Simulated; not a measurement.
# In2O (model cell, started as cuprite): following an unstable mode, part 2 of 2

Wanted: the energy along a soft mode of In2O (model cell, started as cuprite) and the structure at the end.

DFT PBEsol, scalar-relativistic, plane waves, PAW.

So far, highest frequency on the path or at a solved wavevector (cm⁻¹): step 2 (phonons on a q mesh) 348. Also lowest frequency on the path (cm⁻¹): step 2 -209.

The structure was built from a prototype and need not be the compound's stable phase.

## (5) Energy along the mode, all amplitudes (two of the runs are shown above)

An imaginary frequency means negative curvature, so the energy should fall and then rise again as anharmonic terms take over.

Numbers from this step:

```yaml
depth_at_the_lowest_point_sampled: 6.069 meV/atom
largest_atomic_shift_at_that_point: 0.22 Å
```

The energy from the parent by largest atomic shift:

| largest atomic shift (Å) | energy from the parent (meV/atom) |
| --- | --- |
| 0.000 | 0 |
| 0.040 | -0.468 |
| 0.080 | -1.62 |
| 0.140 | -4.01 |
| 0.220 | -6.07 |
| 0.320 | -3.14 |
| 0.450 | 7.27 |

Displacement at unit largest shift by atom:

| atom | x (Å) | y (Å) | z (Å) | size |
| --- | --- | --- | --- | --- |
| O1 | 0.00 | 1.00 | 0.00 | 1.00 |
| O2 | 0.00 | -1.00 | 0.00 | 1.00 |
| O3 | 0.00 | 0.00 | 1.00 | 1.00 |
| O4 | 0.00 | 0.00 | -1.00 | 1.00 |
| In5 | 0.00 | 0.12 | -0.12 | 0.17 |
| In6 | 0.00 | -0.12 | 0.12 | 0.17 |
| In7 | 0.00 | -0.12 | -0.12 | 0.17 |
| In8 | 0.00 | 0.12 | 0.12 | 0.17 |
| In9 | 0.00 | -0.12 | -0.12 | 0.17 |
| In10 | 0.00 | 0.12 | 0.12 | 0.17 |
| In11 | 0.00 | 0.12 | -0.12 | 0.17 |
| In12 | 0.00 | -0.12 | 0.12 | 0.17 |

The lowest of the steps tried is at 0.22 Å, 6.07 meV/atom below the parent; the bottom of the well need not coincide with a step.

## (6) Relaxation from the frozen mode

Starting from the lowest point found, all atoms and the cell are let go, so that strain and other modes of the same symmetry can join in.

input.yaml reads:

```yaml
crystal:
  lattice:
    - [-5.0239327562, 0.0, 0.0]
    - [0.0, -5.0239327562, -5.0239327562]
    - [0.0, -5.0239327562, 5.0239327562]
  atoms:
    - { symbol: O, position: [0.0, 0.9781048025, -0.0218951975] }
    - { symbol: O, position: [0.0, 0.5218951975, 0.5218951975] }
    - { symbol: O, position: [0.5, -0.0218951975, 0.5218951975] }
    - { symbol: O, position: [0.5, 0.5218951975, -0.0218951975] }
    - { symbol: In, position: [0.75, 0.25, 0.4947983132] }
    - { symbol: In, position: [0.75, 0.75, 0.0052016868] }
    - { symbol: In, position: [0.25, 0.0052016868, 0.25] }
    - { symbol: In, position: [0.25, 0.4947983132, 0.75] }
    - { symbol: In, position: [0.25, 0.0052016868, 0.75] }
    - { symbol: In, position: [0.25, 0.4947983132, 0.25] }
    - { symbol: In, position: [0.75, 0.75, 0.4947983132] }
    - { symbol: In, position: [0.75, 0.25, 0.0052016868] }
kpoints:
  mp_grid: { grid: [8, 6, 6] }
hamiltonian:
  xc: pbesol
scf:
  occupations: { method: methfessel_paxton, width: 0.2 }
output:
  forces: true
  stress: true
  eigenvalues: true
relax:
  adjacent_minimum: "off"
  f_tol: 0.002
  max_steps: 120
  cell: { stress_tol: 0.03 }
```

On the command line:

```sh
dft run input.yaml --threads 8 --pin off --max-ram 14336MiB --backend cpu --events-out ev --progress --plain --runs-dir out
```

Numbers of over 12 decimals in the logs are rounded to 6 here.

Output:

```text
[...]
Crystal: 12 atoms, lattice volume = 253.607 Å³
Basis set: ecut = 420 eV, 4981 PW (Γ), exchange–correlation on 72×96×96 points (8 copies of the dense FFT grid, shifted against one another)
Bands: 77, of which v1, the nominal top of the filled ones, is band 64 counted from 1 (63 counted from 0)
Symmetry: 8 space group operations
[...]
k-points: 50 of 288 (time reversal used)
[...]
SCF iter   1: F=—  HF=-46440.324288 eV  |F-HF|=—  |Δ(HF+E_count)|=         —  Δρ=1.31e-2  dr2=4.12e-1  ethr=1.77e-3  ⟨swp⟩=7.0  Hψ=14290  notcnv=0
[...]
SCF iter   8: F=-46440.237421 eV  HF=-46440.237421 eV  |F-HF|=7.88e-9  |Δ(HF+E_count)|=   5.69e-8  S|Δr|=    0.00e0  Δρ=2.18e-6  dr2=1.91e-8  ethr=7.81e-11  ⟨swp⟩=10.5  Hψ=16281  notcnv=0
SCF 1 converged in 8 iterations: F = -46440.237421 eV  dr2 = 1.91e-8
[...]
relax step   1: F+E_penalty+E_count = -46440.23742095 eV  Δ(F+E_penalty+E_count) = +0.000e0 eV  max|allowed force component| = 4.883e-1 eV/Å  Δτ_max = 0.0000 Å  P = +1.529 GPa  Ω = 253.607 Å³  (8 SCF iters, dr2 threshold 1.00e-7 eV, accepted)
Crystal: 12 atoms, lattice volume = 253.641 Å³
Basis set: ecut = 420 eV, 4997 PW (Γ), exchange–correlation on 72×96×96 points (8 copies of the dense FFT grid, shifted against one another)
[...]
SCF iter   8: F=-46440.922206 eV  HF=-46440.922206 eV  |F-HF|=7.12e-9  |Δ(HF+E_count)|=   4.46e-7  S|Δr|=    0.00e0  Δρ=6.01e-6  dr2=1.34e-7  ethr=9.37e-10  ⟨swp⟩=8.6  Hψ=15641  notcnv=0
SCF 2 converged in 8 iterations: F = -46440.922206 eV  dr2 = 1.34e-7
[...]
relax step   2: F+E_penalty+E_count = -46440.92220644 eV  Δ(F+E_penalty+E_count) = -6.848e-1 eV  max|allowed force component| = 6.438e-1 eV/Å  Δτ_max = 0.1948 Å  P = +0.796 GPa  Ω = 253.641 Å³  energy of the carried Pulay correction = -5.247e-5 eV  (8 SCF iters, dr2 threshold 1.20e-6 eV, accepted)
Crystal: 12 atoms, lattice volume = 251.275 Å³
Basis set: ecut = 420 eV, 4917 PW (Γ), exchange–correlation on 72×96×96 points (8 copies of the dense FFT grid, shifted against one another)
[...]
SCF iter   8: F=-46441.488434 eV  HF=-46441.488434 eV  |F-HF|=4.59e-8  |Δ(HF+E_count)|=   1.04e-6  S|Δr|=    0.00e0  Δρ=1.03e-5  dr2=4.04e-7  ethr=9.37e-10  ⟨swp⟩=9.2  Hψ=16273  notcnv=0
SCF 3 converged in 8 iterations: F = -46441.488434 eV  dr2 = 4.04e-7
relax step   3: F+E_penalty+E_count = -46441.48843440 eV  Δ(F+E_penalty+E_count) = -5.662e-1 eV  max|allowed force component| = 9.265e-1 eV/Å  Δτ_max = 0.1957 Å  P = +1.663 GPa  Ω = 251.275 Å³  energy of the carried Pulay correction = +3.611e-3 eV  (8 SCF iters, dr2 threshold 1.20e-6 eV, accepted)
[... from here on, the SCF cycles and remarks between the steps are left out ...]
relax step   4: F+E_penalty+E_count = -46441.84510548 eV  Δ(F+E_penalty+E_count) = -3.567e-1 eV  max|allowed force component| = 7.099e-1 eV/Å  Δτ_max = 0.1695 Å  P = -0.964 GPa  Ω = 261.342 Å³  energy of the carried Pulay correction = -1.174e-2 eV  (7 SCF iters, dr2 threshold 1.20e-6 eV, accepted)
relax step   5: F+E_penalty+E_count = -46441.73879856 eV  Δ(F+E_penalty+E_count) = +1.063e-1 eV  max|allowed force component| = 5.586e-1 eV/Å  Δτ_max = 0.1783 Å  P = -0.213 GPa  Ω = 264.490 Å³  energy of the carried Pulay correction = -1.642e-2 eV  (7 SCF iters, dr2 threshold 1.20e-6 eV, rejected (line search))
relax step   6: F+E_penalty+E_count = -46442.07736065 eV  Δ(F+E_penalty+E_count) = -2.323e-1 eV  max|allowed force component| = 1.849e-1 eV/Å  Δτ_max = 0.0869 Å  P = -0.530 GPa  Ω = 261.259 Å³  energy of the carried Pulay correction = -1.162e-2 eV  (11 SCF iters, accepted)
relax step   7: F+E_penalty+E_count = -46442.12586532 eV  Δ(F+E_penalty+E_count) = -4.850e-2 eV  max|allowed force component| = 5.378e-2 eV/Å  Δτ_max = 0.0311 Å  P = -0.408 GPa  Ω = 259.653 Å³  energy of the carried Pulay correction = -9.206e-3 eV  (6 SCF iters, dr2 threshold 1.20e-6 eV, accepted)
relax step   8: F+E_penalty+E_count = -46442.15572278 eV  Δ(F+E_penalty+E_count) = -2.986e-2 eV  max|allowed force component| = 5.920e-2 eV/Å  Δτ_max = 0.0262 Å  P = -0.016 GPa  Ω = 255.850 Å³  energy of the carried Pulay correction = -3.440e-3 eV  (6 SCF iters, dr2 threshold 1.10e-6 eV, accepted)
relax step   9: F+E_penalty+E_count = -46442.17378486 eV  Δ(F+E_penalty+E_count) = -1.806e-2 eV  max|allowed force component| = 4.207e-3 eV/Å  Δτ_max = 0.0267 Å  P = -0.030 GPa  Ω = 254.210 Å³  energy of the carried Pulay correction = -9.276e-4 eV  (6 SCF iters, dr2 threshold 2.19e-7 eV, accepted)
relax step  10: F+E_penalty+E_count = -46442.16992471 eV  Δ(F+E_penalty+E_count) = +3.860e-3 eV  max|allowed force component| = 6.431e-2 eV/Å  Δτ_max = 0.0245 Å  P = +0.169 GPa  Ω = 250.082 Å³  energy of the carried Pulay correction = +5.470e-3 eV  (7 SCF iters, dr2 threshold 6.80e-8 eV, rejected (line search))
relax step  11: F+E_penalty+E_count = -46442.17843996 eV  Δ(F+E_penalty+E_count) = -4.655e-3 eV  max|allowed force component| = 1.786e-2 eV/Å  Δτ_max = 0.0171 Å  P = -0.024 GPa  Ω = 253.163 Å³  energy of the carried Pulay correction = +6.842e-4 eV  (9 SCF iters, accepted)
relax step  12: F+E_penalty+E_count = -46442.17864893 eV  Δ(F+E_penalty+E_count) = -2.090e-4 eV  max|allowed force component| = 1.239e-2 eV/Å  Δτ_max = 0.0068 Å  P = -0.091 GPa  Ω = 253.246 Å³  energy of the carried Pulay correction = +5.570e-4 eV  (6 SCF iters, dr2 threshold 1.99e-8 eV, accepted)
relax step  13: F+E_penalty+E_count = -46442.17957146 eV  Δ(F+E_penalty+E_count) = -9.225e-4 eV  max|allowed force component| = 6.959e-3 eV/Å  Δτ_max = 0.0014 Å  P = +0.060 GPa  Ω = 252.703 Å³  energy of the carried Pulay correction = +1.395e-3 eV  (6 SCF iters, dr2 threshold 2.31e-8 eV, accepted)
relax step  14: F+E_penalty+E_count = -46442.17931686 eV  Δ(F+E_penalty+E_count) = +2.546e-4 eV  max|allowed force component| = 3.478e-4 eV/Å  Δτ_max = 0.0008 Å  P = -0.001 GPa  Ω = 252.902 Å³  energy of the carried Pulay correction = +1.088e-3 eV  (5 SCF iters, dr2 threshold 1.02e-8 eV, accepted)
relax step  15: F+E_penalty+E_count = -46442.22863885 eV  Δ(F+E_penalty+E_count) = -4.932e-2 eV  max|allowed force component| = 1.688e-3 eV/Å  Δτ_max = 0.0000 Å  P = +0.231 GPa  Ω = 252.902 Å³  stress off target by 4.05e-1 GPa  SCF on the basis re-selected at this cell (its energy is not comparable with the rows above)  (7 SCF iters)
[...]
relax step  26: F+E_penalty+E_count = -46442.27911880 eV  Δ(F+E_penalty+E_count) = -2.258e-2 eV  max|allowed force component| = 5.846e-2 eV/Å  Δτ_max = 0.0093 Å  P = +0.007 GPa  Ω = 247.191 Å³  energy of the carried Pulay correction = +7.088e-3 eV  (8 SCF iters, dr2 threshold 4.78e-9 eV, accepted)
relax step  27: F+E_penalty+E_count = -46442.28962469 eV  Δ(F+E_penalty+E_count) = -1.051e-2 eV  max|allowed force component| = 3.595e-2 eV/Å  Δτ_max = 0.0108 Å  P = -0.136 GPa  Ω = 247.321 Å³  energy of the carried Pulay correction = +6.953e-3 eV  (6 SCF iters, dr2 threshold 2.14e-7 eV, accepted)
relax step  28: F+E_penalty+E_count = -46442.32349445 eV  Δ(F+E_penalty+E_count) = -3.387e-2 eV  max|allowed force component| = 8.251e-2 eV/Å  Δτ_max = 0.0261 Å  P = +0.517 GPa  Ω = 240.975 Å³  energy of the carried Pulay correction = +1.741e-2 eV  (7 SCF iters, dr2 threshold 5.27e-7 eV, accepted)
relax step  29: F+E_penalty+E_count = -46440.92449872 eV  Δ(F+E_penalty+E_count) = +1.399e0 eV  max|allowed force component| = 6.838e-1 eV/Å  Δτ_max = 0.1904 Å  P = -5.432 GPa  Ω = 277.209 Å³  energy of the carried Pulay correction = -3.895e-2 eV  (7 SCF iters, dr2 threshold 1.20e-6 eV, rejected (line search))
relax step  30: F+E_penalty+E_count = -46442.32544509 eV  Δ(F+E_penalty+E_count) = -1.951e-3 eV  max|allowed force component| = 1.931e-2 eV/Å  Δτ_max = 0.0126 Å  P = -0.018 GPa  Ω = 245.049 Å³  energy of the carried Pulay correction = +1.076e-2 eV  (11 SCF iters, accepted)
relax step  31: F+E_penalty+E_count = -46442.24346078 eV  Δ(F+E_penalty+E_count) = +8.198e-2 eV  max|allowed force component| = 3.636e-1 eV/Å  Δτ_max = 0.0512 Å  P = +0.084 GPa  Ω = 240.547 Å³  energy of the carried Pulay correction = +1.809e-2 eV  (7 SCF iters, dr2 threshold 2.82e-7 eV, rejected (line search))
relax step  32: F+E_penalty+E_count = -46442.33229694 eV  Δ(F+E_penalty+E_count) = -6.852e-3 eV  max|allowed force component| = 1.338e-3 eV/Å  Δτ_max = 0.0016 Å  P = -0.059 GPa  Ω = 243.912 Å³  energy of the carried Pulay correction = +1.264e-2 eV  (10 SCF iters, accepted)
relax step  33: F+E_penalty+E_count = -46442.33278928 eV  Δ(F+E_penalty+E_count) = -4.923e-4 eV  max|allowed force component| = 2.377e-3 eV/Å  Δτ_max = 0.0004 Å  P = +0.009 GPa  Ω = 243.628 Å³  energy of the carried Pulay correction = +1.309e-2 eV  (5 SCF iters, dr2 threshold 9.94e-9 eV, accepted)
relax step  34: F+E_penalty+E_count = -46442.33276350 eV  Δ(F+E_penalty+E_count) = +2.578e-5 eV  max|allowed force component| = 1.205e-3 eV/Å  Δτ_max = 0.0008 Å  P = +0.002 GPa  Ω = 243.647 Å³  energy of the carried Pulay correction = +1.306e-2 eV  (6 SCF iters, dr2 threshold 3.53e-10 eV, accepted)
relax step  35: F+E_penalty+E_count = -46442.36552868 eV  Δ(F+E_penalty+E_count) = -3.277e-2 eV  max|allowed force component| = 1.074e-3 eV/Å  Δτ_max = 0.0000 Å  P = +0.158 GPa  Ω = 243.647 Å³  stress off target by 3.14e-1 GPa  SCF on the basis re-selected at this cell (its energy is not comparable with the rows above)  (7 SCF iters)
relax step  36: F+E_penalty+E_count = -46442.36927068 eV  Δ(F+E_penalty+E_count) = -3.742e-3 eV  max|allowed force component| = 6.921e-3 eV/Å  Δτ_max = 0.0045 Å  P = +0.037 GPa  Ω = 243.563 Å³  energy of the carried Pulay correction = +1.573e-4 eV  (5 SCF iters, dr2 threshold 2.47e-7 eV, accepted)
relax step  37: F+E_penalty+E_count = -46442.36905041 eV  Δ(F+E_penalty+E_count) = +2.203e-4 eV  max|allowed force component| = 7.688e-4 eV/Å  Δτ_max = 0.0027 Å  P = -0.003 GPa  Ω = 243.771 Å³  energy of the carried Pulay correction = -1.831e-4 eV  (6 SCF iters, dr2 threshold 5.78e-9 eV, accepted)
relax step  38: F+E_penalty+E_count = -46442.36949488 eV  Δ(F+E_penalty+E_count) = -4.445e-4 eV  max|allowed force component| = 7.055e-4 eV/Å  Δτ_max = 0.0000 Å  P = -0.002 GPa  Ω = 243.771 Å³  stress off target by 4.45e-2 GPa  SCF on the basis re-selected at this cell (its energy is not comparable with the rows above)  (6 SCF iters)
relax step  39: F+E_penalty+E_count = -46442.36972221 eV  Δ(F+E_penalty+E_count) = -2.273e-4 eV  max|allowed force component| = 5.948e-4 eV/Å  Δτ_max = 0.0010 Å  P = -0.002 GPa  Ω = 243.694 Å³  energy of the carried Pulay correction = +1.238e-4 eV  (6 SCF iters, dr2 threshold 4.95e-9 eV, accepted)
[...]
SCF iter   4: F=-46442.369643 eV  HF=-46442.369643 eV  |F-HF|=7.28e-12  |Δ(HF+E_count)|=  1.46e-11  S|Δr|=    0.00e0  Δρ=1.09e-7  dr2=3.73e-11  ethr=1.00e-12  ⟨swp⟩=7.2  Hψ=14459  notcnv=0
SCF 40 converged in 4 iterations: F = -46442.369643 eV  dr2 = 3.73e-11
relax step  40: F+E_penalty+E_count = -46442.36964252 eV  Δ(F+E_penalty+E_count) = +7.970e-5 eV  max|allowed force component| = 5.910e-4 eV/Å  Δτ_max = 0.0000 Å  P = -0.002 GPa  Ω = 243.694 Å³  stress off target by 1.16e-2 GPa  SCF on the basis re-selected at this cell (its energy is not comparable with the rows above)  (4 SCF iters)
[...]
SCF converged after 4 iterations
[...]
Free energy (F): -46442.369643 eV
[...]
Internal energy: -46442.372891 eV  (E = F + TS)
E sigma→0 (E₀):  -46442.370455 eV
Entropy (-TS):   0.003249 eV (0.271 meV/atom)
Fermi energy:    9.305219 eV
[...]
--- Forces (eV/Å), atoms counted from 1 ---
  atom   1  O     -0.00000000    -0.00039038    -0.00000000
  atom   2  O     -0.00000000     0.00039038     0.00000000
  atom   3  O      0.00000000     0.00000000    -0.00039038
  atom   4  O      0.00000000     0.00000000     0.00039038
  atom   5  In     0.00000000    -0.00059099     0.00059099
  atom   6  In     0.00000000     0.00035943    -0.00035943
  atom   7  In    -0.00000000     0.00059099     0.00059099
  atom   8  In    -0.00000000    -0.00035943    -0.00035943
  atom   9  In     0.00000000     0.00035943     0.00035943
  atom  10  In    -0.00000000    -0.00059099    -0.00059099
  atom  11  In     0.00000000    -0.00035943     0.00035943
  atom  12  In     0.00000000     0.00059099    -0.00059099
  max |Σ_I F_I| component: 4.68e-17 eV/Å
--- Stress (GPa, compression-positive) ---
       -0.011567      -0.000000      -0.000000
       -0.000000       0.002484       0.000000
       -0.000000       0.000000       0.002484
  P = ⅓ Tr σ = -0.0022 GPa (-0.022 kbar)
--- Band table (eV; the first three rows and the last of 50) ---
  k-point 0: bands = [... 60 lower, 6.8898, 9.1322, 9.1322, 9.8574, 9.9636, 10.5970, 10.5970, 10.9784, ... 9 higher]
  k-point 1: bands = [... 60 lower, 6.9028, 8.8170, 8.8703, 9.4233, 10.1716, 10.5999, 10.9094, 11.3065, ... 9 higher]
  k-point 2: bands = [... 60 lower, 6.9985, 8.0307, 8.4855, 8.9397, 10.5918, 10.7295, 11.3249, 11.6729, ... 9 higher]
  k-point 49: bands = [... 60 lower, 6.9844, 7.2670, 8.7431, 8.7431, 9.9382, 10.0344, 10.2257, 10.2740, ... 9 higher]
--- Relaxed structure (34 steps of the walk, 30 accepted, 6 SCFs on fresh bases) ---
  F+E_penalty+E_count = -46442.36964252 eV   max|allowed force component| = 5.910e-4 eV/Å   (the final SCF, on the basis selected at the relaxed cell)
  cell:  # Å, volume = 243.6941 Å³
    - [-3.530266, 0, 0]
    - [0, -5.874945, -5.874945]
    - [0, -5.874945, 5.874945]
  atoms:
    - { symbol: O, position: [0, 0.946591, -0.053409] }
    - { symbol: O, position: [0, 0.553409, 0.553409] }
    - { symbol: O, position: [0.5, -0.053409, 0.553409] }
    - { symbol: O, position: [0.5, 0.553409, -0.053409] }
    - { symbol: In, position: [0.75, 0.250000, 0.476539] }
    - { symbol: In, position: [0.75, 0.750000, 0.058671] }
    - { symbol: In, position: [0.25, 0.023461, 0.25] }
    - { symbol: In, position: [0.25, 0.441329, 0.750000] }
    - { symbol: In, position: [0.25, 0.058671, 0.750000] }
    - { symbol: In, position: [0.25, 0.476539, 0.250000] }
    - { symbol: In, position: [0.75, 0.750000, 0.441329] }
    - { symbol: In, position: [0.75, 0.25, 0.023461] }
```

It took 5.4 min on 8 threads of Intel Xeon Platinum 8488C (Sapphire Rapids), shared host; peak memory 1.7 GiB; 42 min of CPU time.

Relaxation path (22 of 40):

| step | energy less that of the first step (eV) | largest force component (eV/Å) | pressure (GPa) | volume (Å³) |
| --- | --- | --- | --- | --- |
| 1 | 0.0000 | 0.4883 | 1.53 | 253.61 |
| 3 | -1.2510 | 0.9265 | 1.66 | 251.27 |
| 5 | -1.5014 | 0.5586 | -0.21 | 264.49 |
| 7 | -1.8884 | 0.0538 | -0.41 | 259.65 |
| 8 | -1.9183 | 0.0592 | -0.02 | 255.85 |
| 10 | -1.9325 | 0.0643 | 0.17 | 250.08 |
| 12 | -1.9412 | 0.0124 | -0.09 | 253.25 |
| 14 | -1.9419 | 0.0003 | 0.00 | 252.90 |
| 16 | -2.0064 | 0.0059 | 0.10 | 252.26 |
| 18 | -2.0090 | 0.0031 | 0.02 | 251.95 |
| 20* | -2.0126 | 0.0005 | 0.02 | 252.07 |
| 21 | -2.0156 | 0.0045 | 0.01 | 251.45 |
| 23 | -2.0159 | 0.0013 | 0.00 | 251.34 |
| 25 | -2.0191 | 0.0077 | 0.00 | 250.48 |
| 27 | -2.0522 | 0.0359 | -0.14 | 247.32 |
| 29 | -0.6871 | 0.6838 | -5.43 | 277.21 |
| 31 | -2.0060 | 0.3636 | 0.08 | 240.55 |
| 33 | -2.0954 | 0.0024 | 0.01 | 243.63 |
| 34 | -2.0953 | 0.0012 | 0.00 | 243.65 |
| 36 | -2.1319 | 0.0069 | 0.04 | 243.56 |
| 38* | -2.1321 | 0.0007 | 0.00 | 243.77 |
| 40* | -2.1322 | 0.0006 | 0.00 | 243.69 |

Relaxation steps marked * repeat the geometry before them on a plane-wave basis chosen anew for their cell, so energy and pressure can jump there. Other such steps can lie between the rows shown. Relaxation steps 5, 10, 29, 31 were tried and not accepted.

Forces are held to the 8 operations that the run works with; a distortion that breaks them can't arise in this run.

| cell as run | before | after | change |
| --- | --- | --- | --- |
| a (Å) | 5.024 | 3.530 | -29.7 % |
| b (Å) | 7.105 | 8.308 | +16.9 % |
| c (Å) | 7.105 | 8.308 | +16.9 % |
| volume (Å³/atom) | 21.13 | 20.31 | -3.9 % |

The atoms that moved most (Å, as changes of fractional coordinates times the final cell):

| atom | dx | dy | dz | length |
| --- | --- | --- | --- | --- |
| In8 | 0.000 | 0.314 | 0.314 | 0.444 |
| In11 | 0.000 | 0.314 | -0.314 | 0.444 |
| In6 | 0.000 | -0.314 | 0.314 | 0.444 |
| In9 | 0.000 | -0.314 | -0.314 | 0.444 |
| O2 | 0.000 | -0.370 | 0.000 | 0.370 |
| O1 | 0.000 | 0.370 | 0.000 | 0.370 |
| O3 | 0.000 | 0.000 | 0.370 | 0.370 |
| O4 | 0.000 | 0.000 | -0.370 | 0.370 |

Final coordinates:

```xyz
12
Lattice="-3.5303 0.0000 0.0000 0.0000 -5.8749 -5.8749 0.0000 -5.8749 5.8749" Properties=species:S:1:pos:R:3 pbc="T T T"
O     0.0000   -5.2474   -5.8749
O     0.0000   -6.5025    0.0000
O    -1.7651   -2.9375    3.5650
O    -1.7651   -2.9375   -3.5650
In   -2.6477   -4.2684    1.3309
In   -2.6477   -4.7509   -4.0615
In   -0.8826   -1.6066    1.3309
In   -0.8826   -6.9990    1.8134
In   -0.8826   -4.7509    4.0615
In   -0.8826   -4.2684   -1.3309
In   -2.6477   -6.9990   -1.8134
In   -2.6477   -1.6066   -1.3309
```

Numbers from this step:

```
pressure        : -0.002200 GPa
volume per atom : 20.31 Å³
```

The distorted start has space group P4_222; the relaxation ends in P4_222.

## (7) Summary of results

```yaml
unstable_mode_of_the_parent: q = (0, -0.5, -0.5), 152i cm⁻¹
depth_at_the_lowest_point_sampled: 6.07 meV/atom
largest_atomic_shift_at_that_point: 0.22 Å
space_group_reached_within_0p01_a: P4_222
energy_gained_over_the_parent_first_relaxation_on_the_mesh_of_the_frozen_mode: 184 meV/atom
volume_per_atom_phase_reached: 20.3 Å³
```

What this shows: Along this mode the structure falls into P4_222, 184 meV/atom below the parent. At the parent's cell the well is 6.069 meV/atom deep on the steps tried, with its lowest point at a shift of 0.22 Å. Relaxing atoms and cell changes the gain by +177.81 meV/atom against the lowest step (energies at zero smearing). Most of the total comes from this relaxation. The modes of the phase reached were not computed on this path. Of the 6 patterns followed to their end from this parent, this one ends 206 meV/atom above the lowest, Pmma. Another end point lies within 1 meV/atom; how such a difference moves with mesh and cutoff was not tested. Each path keeps the symmetry of its pattern, so a lower phase may lie along a pattern not tried. With no gap, or one that is small against the smearing, the frequencies hang on the k mesh and the smearing, most of all near Kohn anomalies. A phonon run warned that its eigensolver left some bands unconverged in a pass. The starting cell was built on a prototype and not taken from a measurement, so the phase need not exist.

[Logs are printed without paths, hosts, clocks, repeated set-up lines and the standing remarks that a program may print on its own settings, such as how far it seeks lower states.]

[Hosts, paths, dates, database ids (printed as entryN), source tags and the programs' standing remarks are cut or masked in the printed files.]
